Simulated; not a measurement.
Records of electronic-structure calculations.

```json
{"subject": "WGe2As4 monolayer in a perpendicular field", "lattice_ang": [[3.6366, -0.0, 0.0], [-1.8183, 3.1494, -0.0], [0.0, 0.0, 28.1716]], "atoms": [["As", 0.0, 1.0, 0.3195], ["Ge", 0.3333, 0.6667, 0.3617], ["As", 0.3333, 0.6667, 0.4479], ["W", 0.0, 1.0, 0.5], ["As", 0.3333, 0.6667, 0.5521], ["Ge", 0.3333, 0.6667, 0.6383], ["As", 0.0, 1.0, 0.6805]], "method": "plane-wave DFT, PBE-D3(BJ), built-in PAW (set soft_1); PAW set soft_1 (and 1 further level or step)", "program": "unnamed code", "settings_of_one_run": "cutoff 420 eV, 12×12×1 k-mesh, smearing width 0.02585 eV, 1 layers, stack WGe2As4 monolayer, PAW set soft 1", "cost": "4 runs, 3.5 min in all on 4 threads of Arm Neoverse V2, shared host (the runs of this entry)", "notes": "The program’s warnings: xc potential rough in thin density. Semilocal functionals give gaps that are too small, and excitons are not included. Spin-orbit coupling is left out, which matters for the bands of elements this heavy. The outer anions sit over the metal atoms, one of several polytypes of such layers and not the lowest for every compound.", "results": {"gap_without_field": "0.601 eV", "ionisation_energy_upper_face": "4.88 eV", "electron_affinity_upper_face": "4.28 eV", "equivalent_conductor_thickness_atoms_held": "12.3 Å"}}
```

[Logs are printed without paths, hosts, clocks, repeated set-up lines and the standing remarks that a program may print on its own settings, such as how far it seeks lower states.]

[Hosts, paths, dates, database ids (printed as entryN), source tags and the programs' standing remarks are cut or masked in the printed files.]

[Maps of the electrostatic potential energy from the program leave out the sawtooth potential of an applied field or a dipole correction, so their vacuum need not be flat; planar profiles and work functions include it.]
